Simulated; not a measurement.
# Calculated records

```json
{"subject": "In2Se (model cell, started as cuprite): phonons and vibrational spectra", "lattice_ang": [[6.6284, -0.0, 0.0], [-0.0, 6.6284, -0.0], [0.0, -0.0, 6.6284]], "atoms": [["Se", 1.0, 1.0, 1.0], ["Se", 0.5, 0.5, 0.5], ["In", 0.25, 0.25, 0.25], ["In", 0.75, 0.75, 0.25], ["In", 0.75, 0.25, 0.75], ["In", 0.25, 0.75, 0.75]], "method": "DFT PBEsol, scalar-relativistic, plane waves, PAW", "program": "unnamed code", "settings_of_one_run": "cutoff 420 eV, 6×6×6 k-mesh, 2×2×2 q-mesh, Methfessel-Paxton occupations, smearing width 0.2 eV", "cost": "2 runs, 3.8 min in all on 8 threads of Arm Neoverse V2, shared host (the runs of this entry)", "notes": "The structure was built from a prototype and need not be the compound’s stable phase. The program’s warnings: phonon interpolation lacks quadrupole term and vibrations at or below zero. With no gap, or one that is small against the smearing, the frequencies hang on the k mesh and the smearing, most of all near Kohn anomalies. The starting cell was built on a prototype and not taken from a measurement, so the phase need not exist. These are harmonic frequencies at zero temperature: anharmonic shifts, linewidths and thermal expansion are left out.", "results": {"space_group_within_0p01_a": "Pn-3m", "volume_per_atom": "48.5 Å³", "electronic_character": "no gap on this mesh", "highest_optical_mode_at_the_zone_centre_no_lo_to_term": "119 cm⁻¹", "lowest_optical_zone_centre_mode": "-116 cm⁻¹", "lowest_mode_on_the_q_mesh_acoustic_modes_at_gamma_apart": "-116 cm⁻¹", "highest_frequency_on_the_path_or_at_a_solved_wavevector": "124 cm⁻¹", "imaginary_modes_on_the_2x2x2_q_mesh": "yes"}}
```

[Logs are printed without paths, hosts, clocks, repeated set-up lines and the standing remarks that a program may print on its own settings, such as how far it seeks lower states.]

[Hosts, paths, dates, database ids (printed as entryN), source tags and the programs' standing remarks are cut or masked in the printed files.]
